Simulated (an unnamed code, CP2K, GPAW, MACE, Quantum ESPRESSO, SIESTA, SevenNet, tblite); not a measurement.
# GPAW runs on coherent Mg-rich inclusion in Li2O (96 atoms), part 2 of 2

Aim: run coherent Mg-rich inclusion in Li2O (96 atoms) in GPAW and see how near its forces come to a plane-wave reference.

Program: GPAW 26.7.0; the method stands at each step. Banners, paths, timers and routine set-up lines are dropped from the logs unmarked, and long logs keep their key lines alone; longer cuts are marked.

So far. Step 3 (PBE, LCAO szp(dzp), h 0.18 Å): Against the first run (13 %), the force difference from the reference is 43 %, with 600 basis functions against 848: the smaller basis costs accuracy. Step 4 (PBE, LCAO sz(dzp), h 0.18 Å): Against the first run (13 %), the force difference from the reference is 46 %, with 248 basis functions against 848: the smaller basis costs accuracy.

## Step 5: PBE, LCAO dzp, h 0.22 Å

Method: Kohn-Sham DFT, PBE, PAW, atomic orbitals (dzp).

run.py

```python
import numpy as np
from ase.io import read
from gpaw import GPAW, FermiDirac

atoms = read("structure.xyz")
atoms.calc = GPAW(
    mode="lcao",
    basis="dzp",
    h=0.22,
    xc="PBE",
    kpts={"size": (1, 1, 1), "gamma": True},
    occupations=FermiDirac(0.05),
    maxiter=200,
    symmetry={"point_group": False},
    txt="gpaw.txt",
)
energy = atoms.get_potential_energy(force_consistent=True)
forces = atoms.get_forces()
print(f"energy {energy:.6f} eV")
print("forces (eV/A)")
for i, (a, f) in enumerate(zip(atoms, forces)):
    print(f"{i:4d} {a.symbol:2s} {f[0]:10.5f} {f[1]:10.5f} {f[2]:10.5f}")
print(f"Fermi level {atoms.calc.get_fermi_level():.4f} eV")
for k in range(len(atoms.calc.get_ibz_k_points())):
    for s in range(atoms.calc.get_number_of_spins()):
        e = atoms.calc.get_eigenvalues(kpt=k, spin=s)
        n = np.searchsorted(e, atoms.calc.get_fermi_level())
        print(f"k {k} spin {s} levels about the Fermi level:", np.round(e[max(n - 6, 0):n], 4).tolist(), "|", np.round(e[n:n + 6], 4).tolist())
```

structure.xyz

```xyz
96
Lattice="9.22000 0.00000 0.00000 0.00000 9.22000 0.00000 0.00000 0.00000 9.22000" Properties=species:S:1:pos:R:3 pbc="T T T"
[... 96 atom lines left out: the same atoms as in the first run ...]
```

Command:

```sh
$ OMP_NUM_THREADS=1 python run.py > output.txt
```

What it wrote:

```text
energy -398.521630 eV
forces (eV/A)
   0 O    -0.21290   -0.12028   -0.17521
   1 Li    0.16548   -0.11229    0.16289
   2 Mg   -2.54207   -1.53238   -2.40539
   3 O    -0.14239    0.34705    0.24967
   4 Li   -0.75549   -0.57014    0.21011
   5 Li   -0.05688   -0.09605   -0.12074
[...]
93 O     0.01438    0.37412   -0.36367
  94 Li    0.16390   -0.24652    0.41124
  95 Li   -0.00550   -0.16946    0.48073
Fermi level 6.9743 eV
k 0 spin 0 levels about the Fermi level: [2.2537, 2.2747, 5.1314, 6.288, 6.3741, 6.9073] | [7.0641, 7.1292, 7.165, 8.0142, 8.1722, 8.2691]
```

gpaw.txt:

```text
Input parameters:
  mode=LCAO(),
  basis={'default': 'dzp'},
  h=0.22,
  kpts=MonkhorstPack(size=(1, 1, 1), gamma=True),
  maxiter=200,
  occupations=Occupations(name='fermi-dirac', width=0.05, fixmagmom=False),
[... lines left out ...]
  Fermi-Dirac:
[... lines left out ...]
convergence criteria:
- Maximum [total energy] change in last 3 cyles: 0.0005 eV / valence electron
[... lines left out ...]
Converged in 13 steps
[... lines left out ...]
  Free energy:    -398.521630
[... lines left out ...]
Fermi level: 6.974
[... lines left out ...]
|        ... |               |           |
|        200 |        12.129 |     0.000 |
Gap: 0.157 eV
Transition (v -> c):
  (s=0, k=0, n=163, [0.00, 0.00, 0.00]) -> (s=0, k=0, n=164, [0.00, 0.00, 0.00])
No difference between direct/indirect transitions
```

Hardware: 1 thread of Arm Neoverse V1, shared host.

Compared with the plane-wave run:

| Item | Value |
| --- | --- |
| r.m.s. force component | 0.7643 eV/Å |
| r.m.s. difference of force components | 126.9 meV/Å |
| longest difference of force vectors | 733.2 meV/Å |
| force difference over r.m.s. force | 17.05 % |
| slope of forces against the reference's | 1.012 |
| correlation of force components | 0.9862 |
| gap (highest filled to lowest empty level) | 0.1568 eV |
| energy less the same-level run's | 118.7 meV/atom |
| r.m.s. force difference from the same-level run | 88.13 meV/Å |

This is a coarse setting, run to see what it loses.

Against the first run (13 %), the force difference from the reference is 17 %: the grid matters here.

The difference per atom is largest on O (0.31 eV/Å on average, against 0.11 on Li). The forces add up to 0.77 eV/Å instead of zero, usually a sign of too coarse a grid.

## Step 6: Side by side

Differences are against the plane-wave reference, forces as r.m.s. over components; share is that over the reference's r.m.s. force, slope the least-squares factor from reference forces to these. Total energies of different programs have different zeros and aren't compared.

```
                                       run  Δ force, r.m.s. (meV/Å)  share (%)  slope  cores
                                 reference                        -          -      -      4
              GPAW PBE, LCAO dzp, h 0.18 Å                     98.6       13.2  1.035      2
GPAW PBE, LCAO szp(dzp), h 0.18 Å (coarse)                      318       42.8  0.970      1
 GPAW PBE, LCAO sz(dzp), h 0.18 Å (coarse)                      345       46.3  0.935      1
     GPAW PBE, LCAO dzp, h 0.22 Å (coarse)                      127       17.0  1.012      1
```

Rows marked coarse were listed beforehand as settings not expected to be converged; some can still land near the reference.

Within one program, basis, potentials and functional, energies share a zero. Each run against its twin at the usual cutoff or grid and solver:

```
                         run                twin  Δ energy (meV/atom)  Δ force, r.m.s. (meV/Å)
GPAW PBE, LCAO dzp, h 0.22 Å  LCAO dzp, h 0.18 Å                  119                     88.1
```

## Step 7: Outcome

* nearest in forces: GPAW PBE, LCAO dzp, h 0.18 Å, 13 %

In words: The PBE run in local orbitals, coarse settings apart, differs by 13 % (GPAW PBE, LCAO dzp, h 0.18 Å); basis, grid and potentials can all enter. Runs with settings chosen to be coarse differ by 17 % (GPAW PBE, LCAO dzp, h 0.22 Å) to 46 % (GPAW PBE, LCAO sz(dzp), h 0.18 Å), their programs' other errors included. The potentials hold different valence shells: 376 electrons in the reference, 328 in GPAW; this bears on differences. The reference's pressure of 13 GPa says that the cell would expand at this level of theory. The electronic-structure runs sample only Γ, in a cell whose shortest periodic width is 9 Å.

[Also dropped from logs without a mark: logging warnings of Python, and SIESTA's first energy breakdown and zero terms.]

[Logs are printed without paths, hosts, clocks, repeated set-up lines and the standing remarks that a program may print on its own settings, such as how far it seeks lower states.]

[Hosts, paths, dates, database ids (printed as entryN), source tags and the programs' standing remarks are cut or masked in the printed files.]

[This study's Quantum ESPRESSO runs used version 7.5.]
